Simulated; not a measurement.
Entries from a set of simulations; values are calculated unless marked as measured.

## Simulated STM of Ni(322)

The cell holds 22 atoms: 22 Ni. Cell: a = 2.489 Å, b = 10.262 Å, c = 25.964 Å, α = 90.0°, β = 90.0°, γ = 90.0°. Vacuum lies along c.

```
method                                                                : plane-wave DFT, PBEsol, built-in PAW; Tersoff-Hamann images (and 1 further level or step)
program                                                               : unnamed code
settings of one run                                                   : cutoff 420 eV, 24×6×1 k-mesh, Fermi-Dirac occupations, smearing width 0.05 eV, collinear spin, surface Ni(322), biases (-0.3, -1, -2, 0.3, 1, 2) V, heights (3.5) Å, PAW set soft 2, starting moments on Ni, summing to 15.4 μB
cost                                                                  : 4 runs, 1.8 h in all on 4 threads of Arm Neoverse V2, shared host (the runs of this entry)
notes                                                                 : The run is spin-polarised, with a total moment of 14.72 μB a cell (absolute 16.73). The program’s warnings: moment headroom below auto, slots ram shed and xc potential rough in thin density. The in-plane cell was held at the value typed in, not relaxed.
work function                                                         : 4.99 eV
filled states, sample bias -0.3 V, setpoint the mean density at 3.5 Å : corrugation 1.2 Å, highest over Ni
filled states, sample bias -1 V, setpoint the mean density at 3.5 Å   : corrugation 1.1 Å, highest over Ni
filled states, sample bias -2 V, setpoint the mean density at 3.5 Å   : corrugation 0.99 Å, highest over Ni
empty states, sample bias +0.3 V, setpoint the mean density at 3.5 Å  : corrugation 1.3 Å, highest over Ni
empty states, sample bias +1 V, setpoint the mean density at 3.5 Å    : corrugation 1.2 Å, highest over Ni
empty states, sample bias +2 V, setpoint the mean density at 3.5 Å    : corrugation 1.2 Å, highest over Ni
```

The bright spots lie over Ni in the filled states and over Ni in the empty states, with corrugations from 0.99 to 1.3 Å. Between 3 and 5 Å the density falls as exp(−2κz) with κ from 1.03 to 1.29 Å⁻¹, so the current drops by a factor of 7.9 to 13 per ångström.

[Logs are printed without paths, hosts, clocks, repeated set-up lines and the standing remarks that a program may print on its own settings, such as how far it seeks lower states.]

[Hosts, paths, dates, database ids (printed as entryN), source tags and the programs' standing remarks are cut or masked in the printed files.]
